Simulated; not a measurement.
# Tc(0001) + 3 layers Pd(111) / 4.0 Å vacuum / Tc(0001) under bias

How does Tc(0001) + 3 layers Pd(111) / 4.0 Å vacuum / Tc(0001) conduct as the bias rises, and where does the voltage fall?

Program: an electronic-structure code. Level of theory: plane-wave DFT, PBE, PAW files; density and current solved under bias between two reservoirs (Landauer), atoms on ideal sites; PAW set dft+soft_1. Results are calculated unless marked as measured.

## (1) The starting structure

The cell holds 27 atoms: 24 Tc and 3 Pd. Cell: a = 2.740 Å, b = 2.740 Å, c = 73.135 Å, α = 90.0°, β = 90.0°, γ = 120.0°. It derives from Tc and Pd. Regions: left lead, 15 atoms (12 Tc and 3 Pd); right lead, 12 atoms (12 Tc). Vacuum lies along c.

## (2) Under bias

The density is solved on a 8×8 mesh with one point along the slab's normal, since vacuum closes the cell; the transmission takes a finer 18×18 mesh, because tunnelling weighs small parts of the zone. The current is taken at 300 K, and the energy step of 0.036 eV resolves that Fermi function; the density is filled with the wider smearing of 0.1 eV, which the coarser mesh needs. The outer part of each lead acts as a reservoir. Both signs of the bias are run because the two electrodes differ.

input.yaml reads:

```yaml
crystal:
  lattice:
    - [2.74, 0.0, 0.0]
    - [-1.37, 2.3729096064, 0.0]
    - [0.0, 0.0, 73.1350718221]
  atoms:
    - { symbol: Tc, position: [0.3333333333, 0.6666666667, 0.0957133127] }
    - { symbol: Tc, position: [0.6666666667, 0.3333333333, 0.1257809662] }
    - { symbol: Tc, position: [0.3333333333, 0.6666666667, 0.1558486198] }
    - { symbol: Tc, position: [0.6666666667, 0.3333333333, 0.1859162733] }
    - { symbol: Tc, position: [0.3333333333, 0.6666666667, 0.2159839268] }
    - { symbol: Tc, position: [0.6666666667, 0.3333333333, 0.2460515803] }
    - { symbol: Tc, position: [0.3333333333, 0.6666666667, 0.2761192339] }
    - { symbol: Tc, position: [0.6666666667, 0.3333333333, 0.3061868874] }
    - { symbol: Tc, position: [0.3333333333, 0.6666666667, 0.3362545409] }
    - { symbol: Tc, position: [0.6666666667, 0.3333333333, 0.3663221944] }
    - { symbol: Tc, position: [0.3333333333, 0.6666666667, 0.396389848] }
    - { symbol: Tc, position: [0.6666666667, 0.3333333333, 0.4264575015] }
    - { symbol: Pd, position: [0.0, 0.0, 0.456962898] }
    - { symbol: Pd, position: [0.3333333333, 0.6666666667, 0.4879060375] }
    - { symbol: Pd, position: [0.6666666667, 0.3333333333, 0.518849177] }
    - { symbol: Tc, position: [0.3333333333, 0.6666666667, 0.5735424985] }
    - { symbol: Tc, position: [0.6666666667, 0.3333333333, 0.603610152] }
    - { symbol: Tc, position: [0.3333333333, 0.6666666667, 0.6336778056] }
    - { symbol: Tc, position: [0.6666666667, 0.3333333333, 0.6637454591] }
    - { symbol: Tc, position: [0.3333333333, 0.6666666667, 0.6938131126] }
    - { symbol: Tc, position: [0.6666666667, 0.3333333333, 0.7238807661] }
    - { symbol: Tc, position: [0.3333333333, 0.6666666667, 0.7539484197] }
    - { symbol: Tc, position: [0.6666666667, 0.3333333333, 0.7840160732] }
    - { symbol: Tc, position: [0.3333333333, 0.6666666667, 0.8140837267] }
    - { symbol: Tc, position: [0.6666666667, 0.3333333333, 0.8441513802] }
    - { symbol: Tc, position: [0.3333333333, 0.6666666667, 0.8742190338] }
    - { symbol: Tc, position: [0.6666666667, 0.3333333333, 0.9042866873] }
kpoints:
  mp_grid: { grid: [8, 8, 1] }
hamiltonian:
  xc: pbe
  pseudopotentials: { kind: paw, paw: { Pd: "soft_1/Pd.paw" } }
scf:
  occupations: { method: fermi_dirac, width: 0.1 }
  max_iter: 80
output:
  current_voltage:
    leads: [[5, 7], [20, 22]]
    bias: [0.5, -0.5, 1.0, -1.0]
    kmesh: [18, 18]
    de: 0.036
    electrode_ends: [14, 15]
  write_potential: true
  write_density: true
  volumetric_format: npy
  elf: true
```

The run is started by

```console
dft run input.yaml --threads 4 --pin off --max-ram 15360MiB --backend cpu --events-out ev --progress --plain --runs-dir out
```

Numbers of over 12 decimals in the logs are rounded to 6 here.

What it wrote:

```text
Engine: dft, aarch64-unknown-linux-gnu
Pseudopotentials: kind: paw
Pseudopotential: Tc, paw, valence charge 15, recommended cutoff 500 eV (normal), Tc.paw
Pseudopotential: Pd, paw, valence charge 18, recommended cutoff 420 eV (normal), soft_1/Pd.paw
Functional definition: PBE
  parameter kappa = 0.804
  parameter beta = 0.066725
  exchange = pbe_x(kappa = kappa, mu = beta*pi^2/3)
  correlation = pbe_c(beta = beta)
Crystal: 27 atoms, lattice volume = 475.508 Å³
Basis set: ecut = 500 eV, 11727 PW (Γ)
Bands: 249, of which v1, the nominal top of the filled ones, is band 207 counted from 1 (206 counted from 0)
Symmetry: 6 space group operations
Space group: P3m1 (ITA 156), of the structure as read, at distance tolerance 7.8e-5 Å
k-points: 10 of 64 (time reversal used)
Non-local potential: Tc, projectors of the file, l = 0: 3, l = 1: 3, l = 2: 2, l = 3: 2
Non-local potential: Pd, projectors of the file, l = 0: 2, l = 1: 2, l = 2: 2, l = 3: 1
PAW form: soft (Blöchl's): semilocal exchange-correlation on the pseudo side does not see the compensation charge
PAW one-centre angular grid: Tc, 590 points (default); XC on 64 Gauss nodes
PAW one-centre angular grid: Pd, 590 points (default); XC on 64 Gauss nodes
Initial wavefunctions: pseudopotential atomic-orbital guess
Functional: x = pbe(κ = 0.804, μ = 0.219515), c = pbe(β = 0.066725)
SCF iter   1: F=—  HF=-150573.683265 eV  |F-HF|=—  |Δ(HF+E_count)|=         —  Δρ=3.44e-1  dr2=5.57e4  ethr=3.10e-3  ⟨swp⟩=6.9  Hψ=9853  notcnv=0  defer=3
preconditioner: auto → LDOS  [metal: Δε(μ)=0.040 eV  Ē_g=5.233 eV  σ=0.100 eV  W_gap=0.10  n_scr=104 (ndim 8)  ℏωp=24.0 eV  f_vac=0.157  D(μ)=19.05/eV (n_scr^D=128)  β→1.0]
SCF iter   2: F=—  HF=-150674.435621 eV  |F-HF|=—  |Δ(HF+E_count)|=    1.01e2  Δρ=3.26e-1  dr2=4.67e3  ethr=3.10e-3  ⟨swp⟩=14.5  Hψ=20211  notcnv=0  defer=15
SCF iter   3: F=—  HF=-150527.848304 eV  |F-HF|=—  |Δ(HF+E_count)|=    1.47e2  Δρ=1.63e-1  dr2=3.44e3  ethr=3.10e-3  ⟨swp⟩=10.2  Hψ=11377  notcnv=0  defer=42
SCF iter   4: F=—  HF=-150481.925726 eV  |F-HF|=—  |Δ(HF+E_count)|=    4.59e1  Δρ=5.60e-2  dr2=1.56e3  ethr=3.10e-3  ⟨swp⟩=7.6  Hψ=7997  notcnv=0  defer=49
SCF iter   5: F=—  HF=-150477.334972 eV  |F-HF|=—  |Δ(HF+E_count)|=    4.59e0  Δρ=4.96e-2  dr2=9.99e2  ethr=3.10e-3  ⟨swp⟩=5.8  Hψ=6399  notcnv=0  defer=42
SCF iter   6: F=—  HF=-150472.059935 eV  |F-HF|=—  |Δ(HF+E_count)|=    5.28e0  Δρ=3.00e-2  dr2=4.77e2  ethr=3.10e-3  ⟨swp⟩=5.9  Hψ=5074  notcnv=0  defer=43
SCF iter   7: F=—  HF=-150469.540424 eV  |F-HF|=—  |Δ(HF+E_count)|=    2.52e0  Δρ=1.69e-2  dr2=1.55e2  ethr=3.10e-3  ⟨swp⟩=4.9  Hψ=4666  notcnv=0  defer=47
SCF iter   8: F=—  HF=-150469.128302 eV  |F-HF|=—  |Δ(HF+E_count)|=   4.12e-1  Δρ=2.52e-2  dr2=1.46e2  ethr=3.10e-3  ⟨swp⟩=3.9  Hψ=3204  notcnv=0  defer=33
SCF iter   9: F=—  HF=-150469.143030 eV  |F-HF|=—  |Δ(HF+E_count)|=   1.47e-2  Δρ=1.71e-2  dr2=8.47e1  ethr=3.10e-3  ⟨swp⟩=4.0  Hψ=3252  notcnv=0  defer=23
SCF iter  10: F=—  HF=-150468.934494 eV  |F-HF|=—  |Δ(HF+E_count)|=   2.09e-1  Δρ=8.24e-3  dr2=1.72e1  ethr=3.10e-3  ⟨swp⟩=1.9  Hψ=2893  notcnv=0  defer=24
SCF iter  11: F=—  HF=-150468.910621 eV  |F-HF|=—  |Δ(HF+E_count)|=   2.39e-2  Δρ=6.88e-3  dr2=1.34e1  ethr=3.10e-3  ⟨swp⟩=1.7  Hψ=2786  notcnv=0  defer=24
SCF iter  12: F=—  HF=-150468.893382 eV  |F-HF|=—  |Δ(HF+E_count)|=   1.72e-2  Δρ=3.14e-3  dr2=2.62e0  ethr=3.10e-3  ⟨swp⟩=1.5  Hψ=2718  notcnv=0  defer=25
SCF iter  13: F=—  HF=-150468.886476 eV  |F-HF|=—  |Δ(HF+E_count)|=   6.91e-3  Δρ=1.16e-3  dr2=3.79e-1  ethr=6.33e-4  ⟨swp⟩=1.9  Hψ=2691  notcnv=0  defer=26
SCF iter  14: F=—  HF=-150468.885028 eV  |F-HF|=—  |Δ(HF+E_count)|=   1.45e-3  Δρ=8.67e-5  dr2=7.91e-4  ethr=9.15e-5  ⟨swp⟩=2.4  Hψ=2834  notcnv=0  defer=27
SCF iter  15: F=—  HF=-150468.884868 eV  |F-HF|=—  |Δ(HF+E_count)|=   1.61e-4  Δρ=6.37e-5  dr2=1.87e-4  ethr=1.91e-7  ⟨swp⟩=2.8  Hψ=3599  notcnv=0  defer=26
[...]
SCF iter  19: F=-150468.886608 eV  HF=-150468.886608 eV  |F-HF|=7.68e-9  |Δ(HF+E_count)|=   2.08e-8  Δρ=7.74e-7  dr2=8.22e-9  ethr=2.42e-11  ⟨swp⟩=14.0  Hψ=9884  notcnv=0
SCF 1 converged in 19 iterations: F = -150468.886608 eV  dr2 = 8.22e-9
[...]
bias +0 V, iteration  1: dr2 2.63e-1 eV, mean Fermi level 17.1829 eV
bias +0 V, iteration  2: dr2 2.70e-3 eV, mean Fermi level 17.1842 eV
bias +0 V, iteration  3: dr2 3.09e-4 eV, mean Fermi level 17.1848 eV
bias +0 V, iteration  4: dr2 2.41e-5 eV, mean Fermi level 17.1845 eV
bias +0 V, iteration  5: dr2 1.38e-5 eV, mean Fermi level 17.1848 eV
bias +0 V, iteration  6: dr2 4.88e-7 eV, mean Fermi level 17.1848 eV
bias +0 V, iteration  7: dr2 3.59e-8 eV, mean Fermi level 17.1848 eV
bias +0.5 V, iteration  1: dr2 1.12e3 eV, mean Fermi level 17.1629 eV
bias +0.5 V, iteration  2: dr2 9.16e1 eV, mean Fermi level 17.1590 eV
bias +0.5 V, iteration  3: dr2 2.53e0 eV, mean Fermi level 17.1642 eV
bias +0.5 V, iteration  4: dr2 3.79e-2 eV, mean Fermi level 17.1652 eV
bias +0.5 V, iteration  5: dr2 3.18e-3 eV, mean Fermi level 17.1653 eV
bias +0.5 V, iteration  6: dr2 5.39e-4 eV, mean Fermi level 17.1642 eV
bias +0.5 V, iteration  7: dr2 8.60e-5 eV, mean Fermi level 17.1649 eV
[...]
bias -1 V, iteration  7: dr2 1.71e-4 eV, mean Fermi level 17.2344 eV
bias -1 V, iteration  8: dr2 1.58e-5 eV, mean Fermi level 17.2344 eV
bias -1 V, iteration  9: dr2 8.17e-7 eV, mean Fermi level 17.2345 eV
bias -1 V, iteration 10: dr2 6.92e-7 eV, mean Fermi level 17.2344 eV
bias -1 V, iteration 11: dr2 1.03e-8 eV, mean Fermi level 17.2344 eV
transmission: 193 of 1924 steps passed
transmission: 385 of 1924 steps passed
[...]
transmission: 1924 of 1924 steps passed
WARN: The output density's exchange-correlation potential varies sharply where the density is thin. Do not read a vacuum level from v_tot or v_xc, or from such a field of the output density. On a cell that repeats whose density bears no net charge and no dipole along the vacuum's axis use v_es (v_loc + v_h of the components); under efield.dipole_correction with no amplitude use v_es + v_field, which holds any externa [...]
SCF converged after 19 iterations
Free energy (F): -150468.886608 eV
Harris-Foulkes:  -150468.886608 eV  (|F-HF|=7.68e-9)
Internal energy: -150467.943111 eV  (E = F + TS)
E sigma→0 (E₀):  -150468.414859 eV
Entropy (-TS):   -0.943498 eV (-34.944 meV/atom)
Fermi energy:    17.178684 eV
--- Per-component energies (eV) ---
  E_band       = -3588.225714
  E_kinetic    = 16312.027712
  E_local      = -766679.910597  (includes V_loc(G=0)·N_el)
  E_nonlocal   = 7977.201586
  E_hartree    = 375285.588997
  E_xc         = -6160.970526
  E_vxc        = -7601.121253  (∫ρ·V_xc dr)
  E_paw        = -90110.918332  (= ΣΔE_a)
  E_vpaw       = -4167.633425  (= ΣTr[D̂ρ^β])
  E_aug_tail   = -0.000228  (compensation charges beyond the density's cutoff)
  E_ewald      = 312909.038277
  E_smearing   = -0.943498  (= −TS)
  E_closure    = -0.000000  (closes the sum)
  Σ components = -150468.886608   (vs F -150468.886608, Δ=0.00e0)
--- Band table (eV; the first three rows and the last of 10) ---
  k-point 0: bands = [... 203 lower, 16.1777, 16.1777, 16.2674, 16.2674, 16.2841, 16.2841, 16.3111, 16.3621, ... 38 higher]
  k-point 1: bands = [... 203 lower, 16.2690, 16.3248, 16.3656, 16.3661, 16.3729, 16.4616, 16.4955, 16.4963, ... 38 higher]
  k-point 2: bands = [... 203 lower, 16.6423, 16.6452, 16.7381, 16.7466, 16.9007, 16.9768, 17.0125, 17.0406, ... 38 higher]
  k-point 9: bands = [... 203 lower, 17.0691, 17.1389, 17.1594, 17.2440, 17.3141, 17.3289, 17.6379, 17.6470, ... 38 higher]
--- Current–voltage curve ---
  leads      : [5, 7] from 7.00 to 31.19 and [20, 22] from 41.95 to 66.14 Å, reservoirs outside 22.39 and 50.74
  electrodes : end at 37.95 and 41.95 Å
  density    : 299 bands, filled at a thermal energy of 1.000e-1 eV; current at 300 K
  bias (V)   current (A)   every other point   every other energy   edges, levels   drop (V)   electrons moved   misfit (meV)   iterations
        +0      0.0000e0            0.0000e0             0.0000e0        0.0000e0     +0.000            0.00e0           45.7   7
      +0.5     5.4112e-6           4.3297e-6            5.4121e-6       1.9616e-7     +0.446           3.74e-3           45.2   11
      -0.5    -3.7046e-6          -1.9487e-6           -3.7038e-6       7.5035e-8     -0.469          -6.49e-3           61.6   8
        +1     1.2421e-5           9.7704e-6            1.2427e-5       1.5963e-7     +0.876           7.07e-3           63.1   12
        -1    -8.6920e-6          -5.9586e-6           -8.7086e-6       4.7128e-8     -0.918          -1.24e-2           81.2   11
  At 0 V the conductance is 1.2158e-5 S, 1.8700e14 S/m².
```

Elapsed: 32 min, on 4 threads of Arm Neoverse V1, shared host; peak memory 4.6 GiB.

Numbers from this step:

| Item | Value |
| --- | --- |
| free energy | -150468.8866 eV |
| energy at zero smearing | -150468.4149 eV |
| Fermi energy | 17.18 eV |
| conductance at 0 V | 1.87e14 S/m² |
| conductance at 0 V per cell | 0.1569 G₀ |
| current at 0.5 V | 5.41e-6 A |
| voltage drop at 0.5 V | 0.4459 V |
| current at -0.5 V | -3.70e-6 A |
| voltage drop at -0.5 V | -0.4691 V |
| current at 1 V | 1.24e-5 A |
| voltage drop at 1 V | 0.8757 V |
| current at -1 V | -8.69e-6 A |
| voltage drop at -1 V | -0.9182 V |
| cell area | 6.502 Å² |
| I/V at the lowest positive bias, per cell | 0.1397 G₀ |

Cell area 6.502 Å². Current through one cell, I against bias:

| bias (V) | current through one cell, I (μA) |
| --- | --- |
| -1.000 | -8.69 |
| -0.500 | -3.70 |
| 0.000 | 0 |
| 0.500 | 5.41 |
| 1.000 | 12.4 |

Curves for up to five of the biases; the window between the two Fermi levels is ±V/2. Table of transmission per spin, zone mean by energy, zero at the mean Fermi level; read off at these points:

| energy (eV) | 0 V | 0.5 V | -0.5 V | 1 V | -1 V |
| --- | --- | --- | --- | --- | --- |
| -0.792 | - | - | - | 0.130 | 0.168 |
| -0.720 | - | - | - | 0.113 | 0.146 |
| -0.648 | - | - | - | 0.105 | 0.134 |
| -0.540 | - | 0.175 | 0.118 | 0.105 | 0.153 |
| -0.468 | - | 0.126 | 0.120 | 0.172 | 0.129 |
| -0.396 | - | 0.140 | 0.159 | 0.199 | 0.0948 |
| -0.324 | - | 0.154 | 0.185 | 0.202 | 0.0934 |
| -0.252 | 0.117 | 0.178 | 0.158 | 0.218 | 0.102 |
| -0.144 | 0.174 | 0.124 | 0.0906 | 0.181 | 0.126 |
| -0.072 | 0.169 | 0.127 | 0.0690 | 0.249 | 0.119 |
| -0.036 | 0.179 | 0.122 | 0.0358 | 0.211 | 0.124 |
| 0.000 | 0.154 | 0.116 | 0.0277 | 0.147 | 0.110 |
| 0.072 | 0.144 | 0.144 | 0.0714 | 0.124 | 0.105 |
| 0.144 | 0.152 | 0.155 | 0.0952 | 0.149 | 0.0953 |
| 0.252 | 0.130 | 0.121 | 0.166 | 0.0850 | 0.0891 |
| 0.324 | - | 0.132 | 0.173 | 0.179 | 0.131 |
| 0.396 | - | 0.190 | 0.156 | 0.146 | 0.133 |
| 0.468 | - | 0.147 | 0.145 | 0.120 | 0.141 |
| 0.540 | - | 0.155 | 0.161 | 0.123 | 0.144 |
| 0.648 | - | - | - | 0.110 | 0.131 |
| 0.720 | - | - | - | 0.148 | 0.132 |
| 0.792 | - | - | - | 0.191 | 0.115 |

Open channels of the leads at 0 V, zone mean against energy, zero at the Fermi level:

| energy (eV) | channels left | channels right |
| --- | --- | --- |
| -0.288 | 1.53 | 1.53 |
| -0.252 | 1.60 | 1.60 |
| -0.216 | 1.41 | 1.43 |
| -0.180 | 1.47 | 1.43 |
| -0.144 | 1.52 | 1.52 |
| -0.108 | 1.46 | 1.46 |
| -0.072 | 1.49 | 1.47 |
| -0.036 | 1.51 | 1.51 |
| 0.000 | 1.49 | 1.51 |
| 0.036 | 1.51 | 1.51 |
| 0.072 | 1.56 | 1.56 |
| 0.108 | 1.52 | 1.51 |
| 0.144 | 1.40 | 1.40 |
| 0.180 | 1.54 | 1.51 |
| 0.216 | 1.41 | 1.41 |
| 0.252 | 1.45 | 1.45 |
| 0.288 | 1.45 | 1.38 |

Hartree potential energy less that at 0 V, planar mean against z:

| z (Å) | 0.5 V (eV) | -0.5 V (eV) | 1 V (eV) | -1 V (eV) |
| --- | --- | --- | --- | --- |
| 0.0 | -0.0205 | 0.0229 | -0.0408 | 0.0457 |
| 2.5 | 0.102 | -0.0996 | 0.205 | -0.199 |
| 5.0 | 0.214 | -0.211 | 0.431 | -0.421 |
| 7.5 | 0.230 | -0.225 | 0.462 | -0.449 |
| 10.0 | 0.230 | -0.225 | 0.462 | -0.449 |
| 12.5 | 0.229 | -0.225 | 0.459 | -0.448 |
| 15.0 | 0.225 | -0.223 | 0.450 | -0.443 |
| 17.5 | 0.221 | -0.221 | 0.442 | -0.437 |
| 20.0 | 0.214 | -0.218 | 0.427 | -0.428 |
| 22.5 | 0.211 | -0.217 | 0.423 | -0.417 |
| 25.0 | 0.202 | -0.216 | 0.402 | -0.422 |
| 27.5 | 0.195 | -0.214 | 0.383 | -0.412 |
| 30.0 | 0.188 | -0.212 | 0.361 | -0.411 |
| 32.5 | 0.162 | -0.195 | 0.316 | -0.388 |
| 35.0 | 0.153 | -0.196 | 0.294 | -0.388 |
| 37.5 | 0.156 | -0.195 | 0.292 | -0.399 |
| 40.0 | 0.00222 | 0.0186 | -0.0391 | 0.00989 |
| 42.5 | -0.204 | 0.231 | -0.388 | 0.453 |
| 45.0 | -0.211 | 0.231 | -0.404 | 0.451 |
| 47.5 | -0.235 | 0.243 | -0.451 | 0.484 |
| 50.0 | -0.242 | 0.250 | -0.464 | 0.499 |
| 52.5 | -0.248 | 0.261 | -0.486 | 0.515 |
| 55.0 | -0.257 | 0.267 | -0.508 | 0.528 |
| 57.5 | -0.264 | 0.272 | -0.525 | 0.541 |
| 60.0 | -0.268 | 0.273 | -0.532 | 0.546 |
| 62.5 | -0.269 | 0.274 | -0.536 | 0.550 |
| 65.0 | -0.270 | 0.274 | -0.537 | 0.549 |
| 67.5 | -0.269 | 0.274 | -0.537 | 0.548 |
| 70.0 | -0.173 | 0.177 | -0.347 | 0.353 |
| 72.5 | -0.0516 | 0.0541 | -0.103 | 0.108 |

ELF in the ca plane at fractional y = 0.333, with atoms of Tc and Pd within 0.2 Å of it. It is the smooth field of the valence electrons, not physical close to the nuclei.

Ten even steps from '0' (0.07) to '9' (0.72), each cell a mean:
```
22233489733322233379842222211112211245553100
33443797963433343697972222111111122354354100
43443884872443443794892222111111222352244100
32343699963432343699972222111111112354354100
33333367633333333368622223211123321235542100
45423333333245423333322234421234431112221100
56423333333256523433332245421234531111211000
45323233323235323333322234321234421122321100
```
Columns run along c (16.0 Å, from fractional 0.33 to 0.55 of the cell), rows up along a (2.7 Å). Atoms in or near the plane, at fractional coordinates: Tc at (0.37, 0.67), Tc at (0.43, 0.67), Pd at (0.52, 0.67).

Valence density in the ca plane at fractional y = 0.333, with atoms of Tc and Pd within 0.2 Å of it. It is the smooth field of the valence electrons, not physical close to the nuclei.

Ten steps, logarithmic in the rise over the least value, from '0' (0 e/Å³) to '9' (15 e/Å³), each cell a mean:
```
23222467642223222467642223321122222257753100
22223588753222223578862222211112212379984100
22223688863222223688863211111111112479985200
22223578752222222578752222211112212368974100
33322356532233322356532223321123322246642100
45422233322345432233322245432235532123321000
45432222222345432222222245532245532112211000
44322233322244422233322245432234432123321000
```
Columns run along c (16.0 Å, from fractional 0.33 to 0.55 of the cell), rows up along a (2.7 Å). Atoms in or near the plane, at fractional coordinates: Tc at (0.37, 0.67), Tc at (0.43, 0.67), Pd at (0.52, 0.67).

Electrostatic potential energy in the ca plane at fractional y = 0.333, with atoms of Tc and Pd within 0.2 Å of it. With pseudopotentials it is smooth inside the atoms' cores, unlike the true potential.

Ten even steps from '0' (-92 eV) to '9' (22 eV), each cell a mean:
```
98999854589998999854589999999999999986679999
99999610169999999610169999999999999864358999
99998500059999999600058999999999999853257999
99999610279999999720169999999999999864458999
88899865789988899875689998999998899987689999
87899998999987899998899987899987789999999999
77799999999877789999999987789987789999999999
87899988899987899988899987899988899998899999
```
Columns run along c (16.0 Å, from fractional 0.33 to 0.55 of the cell; values clipped at the 3rd and 97th percentile), rows up along a (2.7 Å). Atoms in or near the plane, at fractional coordinates: Tc at (0.37, 0.67), Tc at (0.43, 0.67), Pd at (0.52, 0.67).

The biased cycles converged, and the potential of a lead differs from one period to the next by at most 81 meV, more than the few hundredths of an eV wanted.

By hand: at 1 V the transmission averages 0.163 per spin between −V/2 and V/2, so I ≈ G0 T V = 7.748×10⁻⁵ S × 0.163 × 1 V = 1.3e-5 A, against 1.2e-5 A from the program's sum.

## (3) Differences of the sweep

This step: plane-wave DFT, PBE, PAW files; density and current solved under bias between two reservoirs (Landauer), differences of the sweep; PAW set dft+soft_1.

The dI/dV by differences by bias:

| bias (V) | dI/dV by differences (G0 a cell) |
| --- | --- |
| -0.750 | 0.129 |
| -0.250 | 0.0956 |
| 0.250 | 0.140 |
| 0.750 | 0.181 |

Rectification, by row:

| \|V\| (V) | I(+V) / \|I(-V)\| |
| --- | --- |
| 0.5 | 1.461 |
| 1 | 1.429 |

## (4) Summary of results

| Item | Value |
| --- | --- |
| conductance at 0 V | 1.9e14 S/m² |
| current density at -1 V | -1.34e14 A/m² |
| current density at -0.5 V | -5.70e13 A/m² |
| current density at 0.5 V | 8.32e13 A/m² |
| current density at 1 V | 1.91e14 A/m² |
| voltage drop at 1 V | 0.876 V |

In words: The junction passes 1.9e14 A/m² at 1 V and has a conductance of 1.9e14 S/m² at 0 V. With 0.16 G0 per surface cell the junction lies between tunnelling and contact. 87.6 % of the bias falls between the cuts in the two leads at 1 V, the rest at the reservoirs. From 0.5 to 1 V in size, I/V changes by a factor of 1.1 on the positive branch (near linear) and 1.2 on the negative one (superlinear). The leads' potential fails to repeat by up to 81 meV, more than the few hundredths of an eV wanted. On every other k-point the current differs by up to 47 % (at -0.5 V), so the mesh isn't converged. Pd(111) is compressed by 0.38 % in plane to fit Tc(0001), at its own atomic volume.

[Logs are printed without paths, hosts, clocks, repeated set-up lines and the standing remarks that a program may print on its own settings, such as how far it seeks lower states.]

[Hosts, paths, dates, database ids (printed as entryN), source tags and the programs' standing remarks are cut or masked in the printed files.]
